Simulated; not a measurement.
# An extra electron or hole in a frame of liquid 1,3,5-triphenylbenzene from 473 K (126 atoms), part 3 of 4

Aim: add and remove one electron in a frame of liquid 1,3,5-triphenylbenzene from 473 K (126 atoms), with atoms held and relaxed, and read trapping energy and localisation.

Kohn-Sham DFT, revPBE+D3(BJ), PAW (set soft_2), plane waves.

The cell: 72 C and 54 H. The network of contacts between molecules at the start is that of the classical potential that made the cell. Only the Γ point is sampled, in a cell whose shortest periodic width is 11 Å. The liquid is relaxed first.

So far. Step 3 (Relaxation): The relaxation converged after 36 steps, 8.16 eV below its start, with a largest force component of 0.022 eV/Å. Step 5 (An extra electron, atoms held): An extra electron, atoms held: the energy stands 3.20 eV above that of the reference, with a moment of 1.00 μB.

### Step 6. An extra electron, atoms relaxed

The atoms now respond to the charge; the energy gained comes from screening by the atoms, from trapping if the charge localises, and from any strain left in the reference.

input.yaml

```yaml
crystal:
  lattice:
    - [11.40104, 0.0, 0.0]
    - [0.0, 11.40104, 0.0]
    - [0.0, 0.0, 11.40104]
  atoms:
    [... the 126 atom lines of step 4 ...]
total_charge: -1
kpoints:
  mp_grid: { grid: [1, 1, 1] }
hamiltonian:
  xc: revpbe
  dispersion: d3bj
scf:
  occupations: { method: fermi_dirac, width: 0.01 }
  lower_state_search: "off"
output:
  forces: true
magnetization:
  spin_polarized: true
  initial_magnetization: 1
relax:
  f_tol: 0.05
  max_steps: 90
```

Launch:

```sh
dft run input.yaml --threads 4 --pin off --max-ram 8192MiB --backend cpu --events-out ev --progress --plain --runs-dir out
```

Numbers of over 12 decimals in the logs are rounded to 6 here.

The log of the run:

```text
[...]
Crystal: 126 atoms, lattice volume = 1481.950 Å³
Basis set: ecut = 420 eV, 28887 PW (Γ), exchange–correlation on 160×160×160 points (8 copies of the dense FFT grid, shifted against one another)
Bands: 298, of which v1, the nominal top of the filled ones, is band 172 counted from 1 (171 counted from 0)
Symmetry: 1 space group operations
[...]
k-points: 1
[...]
Starting moments: Σ|m| = 1 μB on 126 of 126 sites
[...]
SCF iter   1: F=—  HF=-19078.322544 eV  |F-HF|=—  |Δ(HF+E_count)|=         —  Δρ=5.34e-2 (↑5.31e-2 ↓5.34e-2)  dr2=1.80e2  dr2_m=1.96e-2  M=1.000 μB ∫|m|=1.009 μB  β_m=1.00  ethr=3.10e-3  ⟨swp⟩=5.0  Hψ=2410  notcnv=0  defer=186
[...]
SCF iter   2: F=—  HF=-19039.728086 eV  |F-HF|=—  |Δ(HF+E_count)|=         —  Δρ=3.51e-2 (↑3.51e-2 ↓3.50e-2)  dr2=7.35e1  dr2_m=1.53e-2  M=0.968 μB ∫|m|=1.080 μB  β_m=0.30  ethr=3.10e-3  ⟨swp⟩=2.0  Hψ=1046  notcnv=0  defer=230
[...]
SCF iter   8: F=—  HF=-19014.357206 eV  |F-HF|=—  |Δ(HF+E_count)|=   6.10e-3  Δρ=6.79e-4 (↑6.79e-4 ↓6.25e-4)  dr2=2.70e-2  dr2_m=5.66e-4  M=0.998 μB ∫|m|=1.127 μB  β_m=0.30  ethr=7.23e-5  ⟨swp⟩=4.5  Hψ=568  notcnv=0  defer=226
[...]
SCF iter  10: F=—  HF=-19014.382592 eV  |F-HF|=—  |Δ(HF+E_count)|=   1.33e-2  Δρ=8.61e-4 (↑8.61e-4 ↓3.10e-4)  dr2=6.36e-2  dr2_m=1.85e-3  M=0.997 μB ∫|m|=1.146 μB  β_m=0.21  ethr=6.98e-6  ⟨swp⟩=5.0  Hψ=689  notcnv=0  defer=226  recentre
[...]
SCF iter  16: F=-19014.384722 eV  HF=-19014.384728 eV  |F-HF|=5.29e-6  |Δ(HF+E_count)|=   5.49e-7  Δρ=1.22e-5 (↑1.22e-5 ↓4.81e-6)  dr2=6.66e-6  dr2_m=6.94e-7  M=0.998 μB ∫|m|=1.164 μB  β_m=0.65  ethr=4.42e-9  ⟨swp⟩=1.5  Hψ=1107  notcnv=0
SCF iter  17: F=-19014.384728 eV  HF=-19014.384728 eV  |F-HF|=1.54e-7  |Δ(HF+E_count)|=   7.08e-8  Δρ=3.38e-6 (↑3.38e-6 ↓2.34e-6)  dr2=3.19e-7  dr2_m=8.28e-8  M=0.998 μB ∫|m|=1.164 μB  ethr=1.94e-9  ⟨swp⟩=1.0  Hψ=1244  notcnv=0
SCF 1 converged in 17 iterations: F = -19014.384728 eV  dr2 = 3.19e-7
[...]
relax step   1: F+E_penalty+E_count = -19014.38472756 eV  Δ(F+E_penalty+E_count) = +0.000e0 eV  max|allowed force component| = 4.701e-1 eV/Å  Δτ_max = 0.0000 Å  (17 SCF iters, dr2 threshold 6.25e-5 eV, accepted)
[... from here on, the SCF cycles and remarks between the steps are left out ...]
relax step   2: F+E_penalty+E_count = -19014.42258178 eV  Δ(F+E_penalty+E_count) = -3.785e-2 eV  max|allowed force component| = 2.482e-1 eV/Å  Δτ_max = 0.0629 Å  (12 SCF iters, dr2 threshold 1.38e-5 eV, accepted)
relax step   3: F+E_penalty+E_count = -19014.44428668 eV  Δ(F+E_penalty+E_count) = -2.170e-2 eV  max|allowed force component| = 1.077e-1 eV/Å  Δτ_max = 0.1033 Å  (11 SCF iters, dr2 threshold 3.85e-6 eV, accepted)
relax step   4: F+E_penalty+E_count = -19014.45110413 eV  Δ(F+E_penalty+E_count) = -6.817e-3 eV  max|allowed force component| = 1.415e-1 eV/Å  Δτ_max = 0.0578 Å  (12 SCF iters, accepted)
relax step   5: F+E_penalty+E_count = -19014.45810838 eV  Δ(F+E_penalty+E_count) = -7.004e-3 eV  max|allowed force component| = 1.090e-1 eV/Å  Δτ_max = 0.0694 Å  (10 SCF iters, dr2 threshold 3.77e-6 eV, accepted)
relax step   6: F+E_penalty+E_count = -19014.46124557 eV  Δ(F+E_penalty+E_count) = -3.137e-3 eV  max|allowed force component| = 3.830e-2 eV/Å  Δτ_max = 0.0520 Å  (9 SCF iters, dr2 threshold 7.05e-6 eV, accepted)
relax step   7: F+E_penalty+E_count = -19014.46124575 eV  Δ(F+E_penalty+E_count) = -1.806e-7 eV  max|allowed force component| = 3.831e-2 eV/Å  Δτ_max = 0.0000 Å  (5 SCF iters, accepted)
relax step   8: F+E_penalty+E_count = -19014.46339211 eV  Δ(F+E_penalty+E_count) = -2.146e-3 eV  max|allowed force component| = 4.145e-2 eV/Å  Δτ_max = 0.0573 Å  (12 SCF iters, accepted)
relax step   9: F+E_penalty+E_count = -19014.46547239 eV  Δ(F+E_penalty+E_count) = -2.080e-3 eV  max|allowed force component| = 6.561e-2 eV/Å  Δτ_max = 0.0796 Å  (12 SCF iters, accepted)
relax step  10: F+E_penalty+E_count = -19014.46727527 eV  Δ(F+E_penalty+E_count) = -1.803e-3 eV  max|allowed force component| = 4.816e-2 eV/Å  Δτ_max = 0.0839 Å  (9 SCF iters, dr2 threshold 4.30e-6 eV, accepted)
relax step  11: F+E_penalty+E_count = -19014.46727551 eV  Δ(F+E_penalty+E_count) = -2.495e-7 eV  max|allowed force component| = 4.838e-2 eV/Å  Δτ_max = 0.0000 Å  (5 SCF iters, accepted)
relax step  12: F+E_penalty+E_count = -19014.46882732 eV  Δ(F+E_penalty+E_count) = -1.552e-3 eV  max|allowed force component| = 2.068e-2 eV/Å  Δτ_max = 0.0754 Å  (11 SCF iters, accepted)
SCF converged after 11 iterations
Magnetization: 0.9955 μB (171.9977 up, 171.0023 down)
Absolute magnetization: 1.2196 μB (∫|ρ↑−ρ↓|, with the PAW one-centre terms)
[...]
Per-site moments (μB) at R_I (Å): [(0.00159828, 0.448966), (-4.368159117594097e-5, 0.449523), (0.00646475, 0.449238), (-0.00144649, 0.449688), (0.00378649, 0.449397), [...]
Free energy (F): -19014.468827 eV
[...]
Internal energy: -19014.468460 eV  (E = F + TS)
E sigma→0 (E₀):  -19014.468644 eV
Entropy (-TS):   -0.000368 eV (-0.003 meV/atom)
Fermi energy:    3.143616 eV
[...]
Σ components = -19014.468827   (vs F -19014.468827, Δ=0.00e0)
--- Forces (eV/Å), atoms counted from 1 ---
  atom   1  C      0.00674943     0.00661209    -0.00523044
  atom   2  C     -0.00262097    -0.00557978    -0.00020796
  atom   3  C      0.00205622    -0.00283613    -0.00739426
  atom   4  C     -0.00447914    -0.00091632     0.00467621
[...]
atom 126  H      0.00129088    -0.00373441     0.00144403
  max |Σ_I F_I| component: 2.41e-5 eV/Å
--- Relaxed structure (12 steps of the walk, 12 accepted, 0 SCFs on fresh bases) ---
  F+E_penalty+E_count = -19014.46882732 eV   max|allowed force component| = 2.068e-2 eV/Å
  atoms:
    - { symbol: C, position: [0.908592, 0.277318, 0.191749] }
    - { symbol: C, position: [0.882486, 0.213028, 0.090975] }
    - { symbol: C, position: [0.915008, 0.255386, 0.980198] }
    - { symbol: C, position: [0.974741, 0.362385, 0.972047] }
[...]
- { symbol: H, position: [0.432197, 0.489040, 0.361556] }
```

Elapsed: 4.8 min, on 4 threads of Arm Neoverse V1, shared host; peak memory 2.5 GiB; 19 min of CPU time.

The relaxation converged after 12 steps, 0.0841 eV below its start, with a largest force component of 0.021 eV/Å.

An extra electron, atoms relaxed: the energy stands 3.11 eV above that of the reference, with a moment of 1.00 μB.

### Step 7. An extra electron, levels at the relaxed geometry

A single point at the new geometry gives levels and spin density.

input.yaml

```yaml
crystal:
  lattice:
    - [11.40104, 0.0, 0.0]
    - [0.0, 11.40104, 0.0]
    - [0.0, 0.0, 11.40104]
  atoms:
    - { symbol: C, position: [0.90859, 0.27732, 0.19175] }
    - { symbol: C, position: [0.88249, 0.21303, 0.09098] }
    - { symbol: C, position: [0.91501, 0.25539, 0.9802] }
    - { symbol: C, position: [0.97474, 0.36239, 0.97205] }
    - { symbol: C, position: [0.00093, 0.42665, 0.073] }
    - { symbol: C, position: [0.96814, 0.38584, 0.18552] }
    [... 114 atom lines left out ...]
    - { symbol: H, position: [0.35522, 0.41269, 0.51871] }
    - { symbol: H, position: [0.19762, 0.37149, 0.6598] }
    - { symbol: H, position: [0.03858, 0.22964, 0.61002] }
    - { symbol: H, position: [0.03848, 0.13345, 0.41278] }
    - { symbol: H, position: [0.19469, 0.17655, 0.27021] }
    - { symbol: H, position: [0.4322, 0.48904, 0.36156] }
total_charge: -1
kpoints:
  mp_grid: { grid: [1, 1, 1] }
hamiltonian:
  xc: revpbe
  dispersion: d3bj
scf:
  occupations: { method: fermi_dirac, width: 0.01 }
  lower_state_search: "off"
output:
  forces: true
  stress: true
  populations: true
  dos:
    method: { smearing: { sigma: 0.1 } }
    de: 0.1
    projected: { site_lists: { C: [C], H: [H] } }
  eigenvalues: true
  write_density: true
  write_potential: true
  volumetric_format: npy
magnetization:
  spin_polarized: true
  initial_magnetization: 1
```

The log of the run:

```text
[...]
Crystal: 126 atoms, lattice volume = 1481.950 Å³
Basis set: ecut = 420 eV, 28887 PW (Γ), exchange–correlation on 160×160×160 points (8 copies of the dense FFT grid, shifted against one another)
Bands: 298, of which v1, the nominal top of the filled ones, is band 172 counted from 1 (171 counted from 0)
Symmetry: 1 space group operations
[...]
k-points: 1
[...]
Starting moments: Σ|m| = 1 μB on 126 of 126 sites
[...]
SCF iter   1: F=—  HF=-19077.816312 eV  |F-HF|=—  |Δ(HF+E_count)|=         —  Δρ=5.33e-2 (↑5.30e-2 ↓5.33e-2)  dr2=1.79e2  dr2_m=2.26e-2  M=1.000 μB ∫|m|=1.011 μB  β_m=1.00  ethr=3.10e-3  ⟨swp⟩=5.0  Hψ=2410  notcnv=0  defer=188
[...]
SCF iter   2: F=—  HF=-19039.580326 eV  |F-HF|=—  |Δ(HF+E_count)|=         —  Δρ=3.50e-2 (↑3.50e-2 ↓3.50e-2)  dr2=7.28e1  dr2_m=6.55e-3  M=0.969 μB ∫|m|=1.094 μB  β_m=0.30  ethr=3.10e-3  ⟨swp⟩=2.0  Hψ=1047  notcnv=0  defer=230
[...]
SCF iter   7: F=—  HF=-19014.441356 eV  |F-HF|=—  |Δ(HF+E_count)|=   3.15e-2  Δρ=7.48e-4 (↑7.48e-4 ↓7.29e-4)  dr2=2.60e-2  dr2_m=2.78e-4  M=0.992 μB ∫|m|=1.172 μB  β_m=0.30  ethr=2.92e-5  ⟨swp⟩=4.0  Hψ=887  notcnv=0  defer=228
[...]
SCF iter   9: F=—  HF=-19014.469540 eV  |F-HF|=—  |Δ(HF+E_count)|=   1.64e-2  Δρ=3.20e-4 (↑3.20e-4 ↓9.97e-5)  dr2=8.10e-3  dr2_m=2.74e-4  M=0.995 μB ∫|m|=1.208 μB  β_m=0.54  ethr=4.21e-6  ⟨swp⟩=4.0  Hψ=663  notcnv=0  defer=228
[...]
SCF iter  18: F=-19014.468822 eV  HF=-19014.468822 eV  |F-HF|=1.31e-9  |Δ(HF+E_count)|=   2.41e-9  Δρ=2.33e-7 (↑2.33e-7 ↓2.05e-7)  dr2=1.14e-9  dr2_m=5.29e-10  M=0.995 μB ∫|m|=1.220 μB  β_m=0.80  ethr=1.38e-12  ⟨swp⟩=5.5  Hψ=2868  notcnv=0
SCF iter  19: F=-19014.468822 eV  HF=-19014.468822 eV  |F-HF|=4.66e-10  |Δ(HF+E_count)|=  2.76e-10  Δρ=9.39e-8 (↑9.39e-8 ↓8.65e-8)  dr2=4.49e-10  dr2_m=5.38e-11  M=0.995 μB ∫|m|=1.220 μB  ethr=1.00e-12  ⟨swp⟩=5.0  Hψ=2438  notcnv=0
SCF 1 converged in 19 iterations: F = -19014.468822 eV  dr2 = 4.49e-10
[...]
SCF converged after 19 iterations
Magnetization: 0.9955 μB (171.9977 up, 171.0023 down)
Absolute magnetization: 1.2196 μB (∫|ρ↑−ρ↓|, with the PAW one-centre terms)
[...]
Per-site moments (μB) at R_I (Å): [(0.00159618, 0.448963), (-4.280428292519291e-5, 0.449561), (0.00646131, 0.449240), (-0.00144565, 0.449675), (0.00378486, 0.449378), [...]
Free energy (F): -19014.468822 eV
[...]
Internal energy: -19014.468455 eV  (E = F + TS)
E sigma→0 (E₀):  -19014.468638 eV
Entropy (-TS):   -0.000367 eV (-0.003 meV/atom)
Fermi energy:    3.143517 eV
[...]
Σ components = -19014.468822   (vs F -19014.468822, Δ=0.00e0)
--- Forces (eV/Å), atoms counted from 1 ---
  atom   1  C      0.00697021     0.00566984    -0.00372260
  atom   2  C     -0.00489793    -0.00866908    -0.00280589
  atom   3  C      0.00170141    -0.00362060    -0.00664868
  atom   4  C     -0.00435678    -0.00232307     0.00504980
[...]
atom 126  H      0.00198405    -0.00530611    -0.00004579
  max |Σ_I F_I| component: 4.44e-6 eV/Å
--- Stress (GPa, compression-positive) ---
       -0.685342       0.035559       0.049871
        0.035558      -0.646154       0.041665
        0.049870       0.041663      -0.664645
  P = ⅓ Tr σ = -0.6654 GPa (-6.654 kbar)
--- Band table (eV) ---
[...]
--- Löwdin populations: 126 sites ---
  site symbol       q [e]    m [muB]
     0      C      4.1383     0.0084
     1      C      4.1313     0.0010
     2      C      4.1435     0.0322
[...]
125      H      0.8190     0.0000
  spilling = 0.012401 (of n_electrons = 343.000000)
```

The job ended after 67 s (4 threads; peak memory 2.5 GiB; 4.4 min of CPU time).

An extra electron, levels at the relaxed geometry: the energy stands 3.11 eV above that of the reference, with a moment of 1.00 μB.

The levels nearest the highest filled one (over half full), pooled over k-points and spins:

```tsv
level less the highest filled one (eV)	occupation
-3.07	1
-3.06	1
-2.97	1
0	0.997
0.120	0.002
0.141	0
0.177	0
0.198	0
```

Spin density in the bc plane at fractional x = 0.371, with atoms of H and C within 0.2 Å of it.

Ten even steps from '0' (-0.41 × 1e-2 e/Å³) to '9' (3.86 × 1e-2 e/Å³), each cell a mean:
```
00011122210000111000144210000000
00001234210000110000122110000000
11000122111101210000000000000011
11110000013211101211000000000111
12431000014421102541100000000111
01573100012211001221100000000000
01694100001111001111100000000000
11221011100000000000000000000000
11110111111000000000000000000000
00000111111100000000000000000000
00000111111110000000000000000000
00000000011100000001110000000000
00000000110000000001111000000000
00000011111100000000000000000000
00000011232100000000000000000000
00011001232100000000000010000000
00111110014311000000000111111000
00000011014321000000000111100000
00000025311110000000000111100000
00000146521000000000000000000000
00011123211000000000000000000000
00111111111100000000000000000000
00111111111100111000000000000000
00111111111000121000011100000000
```
Columns run along b (11.4 Å), rows up along c (11.4 Å). Atoms in or near the plane, at fractional coordinates: H at (0.86, 0.22), C at (0.32, 0.84), C at (0.44, 0.89), C at (0.68, 0.97), C at (0.58, 0.05), C at (0.47, 0.01), C at (0.09, 0.76), H at (0.77, 0.01), H at (0.00, 0.73), H at (0.14, 0.23), H at (0.41, 0.52).

### Step 8. Neutral at the geometry of the electron

The neutral cell at the new geometry gives the energy of that geometry without the charge.

input.yaml

```yaml
crystal:
  lattice:
    - [11.40104, 0.0, 0.0]
    - [0.0, 11.40104, 0.0]
    - [0.0, 0.0, 11.40104]
  atoms:
    [... the 126 atom lines of step 7 ...]
kpoints:
  mp_grid: { grid: [1, 1, 1] }
hamiltonian:
  xc: revpbe
  dispersion: d3bj
scf:
  occupations: { method: fermi_dirac, width: 0.05 }
output:
  forces: true
  stress: true
  populations: true
  dos:
    method: { smearing: { sigma: 0.1 } }
    de: 0.1
    projected: { site_lists: { C: [C], H: [H] } }
  eigenvalues: true
```

The log of the run:

```text
[...]
Crystal: 126 atoms, lattice volume = 1481.950 Å³
Basis set: ecut = 420 eV, 28887 PW (Γ), exchange–correlation on 160×160×160 points (8 copies of the dense FFT grid, shifted against one another)
Bands: 297, of which v1, the nominal top of the filled ones, is band 171 counted from 1 (170 counted from 0)
Symmetry: 1 space group operations
[...]
k-points: 1
[...]
SCF iter   1: F=—  HF=-19017.491234 eV  |F-HF|=—  |Δ(HF+E_count)|=         —  Δρ=3.95e-3  dr2=2.49e-1  ethr=1.77e-3  ⟨swp⟩=6.0  Hψ=1368  notcnv=0  defer=58
[...]
SCF iter  10: F=-19017.517968 eV  HF=-19017.517968 eV  |F-HF|=3.26e-8  |Δ(HF+E_count)|=   1.66e-7  Δρ=6.12e-7  dr2=1.06e-8  ethr=2.92e-11  ⟨swp⟩=5.0  Hψ=1051  notcnv=0
SCF 1 converged in 10 iterations: F = -19017.517968 eV  dr2 = 1.06e-8
[...]
SCF converged after 10 iterations
Free energy (F): -19017.517968 eV
[...]
Internal energy: -19017.517968 eV  (E = F + TS)
E sigma→0 (E₀):  -19017.517968 eV
Fermi energy:    1.462055 eV
[...]
--- Forces (eV/Å), atoms counted from 1 ---
  atom   1  C      0.11425029     0.11690166     0.07711481
  atom   2  C      0.01153179    -0.02749926    -0.13790309
  atom   3  C      0.02718576     0.00078581     0.12510592
  atom   4  C     -0.02647175    -0.02916765    -0.03387795
  atom   5  C     -0.05095939    -0.01804105     0.17097499
  atom   6  C     -0.05766147    -0.16715850    -0.35074866
  atom   7  C      0.21503449     0.32627434     0.18701405
  atom   8  C     -0.04757942     0.02723854    -0.11442584
  atom   9  C      0.30021637     0.24723699    -0.11346237
  atom  10  C     -0.14630324    -0.03953120     0.34877991
  atom  11  C      0.13229258     0.12637519    -0.10737030
  atom  12  C     -0.03736103     0.04471988     0.13760611
  atom  13  C      0.11876479    -0.01274128    -0.10630419
  atom  14  C     -0.08553436    -0.03300068     0.05205291
[...]
atom 125  H     -0.00463745    -0.00755521     0.00559910
  atom 126  H      0.00718405    -0.00497734    -0.00338679
  max |Σ_I F_I| component: 1.82e-5 eV/Å
--- Stress (GPa, compression-positive) ---
       -0.582515      -0.113259       0.157042
       -0.113259      -0.653041       0.042107
        0.157040       0.042105      -0.617841
  P = ⅓ Tr σ = -0.6178 GPa (-6.178 kbar)
--- Band table (eV) ---
[...]
--- Löwdin populations: 126 sites ---
  site symbol       q [e]
     0      C      4.1312
     1      C      4.1221
     2      C      4.1230
[...]
125      H      0.8133
  spilling = 0.012461 (of n_electrons = 342.000000)
```

The job ended after 20 s (4 threads; peak memory 1.5 GiB; 76 s of CPU time).

Neutral at the geometry of the electron: the energy stands 0.0637 eV above that of the reference.

(Continued in part 4 of 4.)

[Logs are printed without paths, hosts, clocks, repeated set-up lines and the standing remarks that a program may print on its own settings, such as how far it seeks lower states.]

[Hosts, paths, dates, database ids (printed as entryN), source tags and the programs' standing remarks are cut or masked in the printed files.]
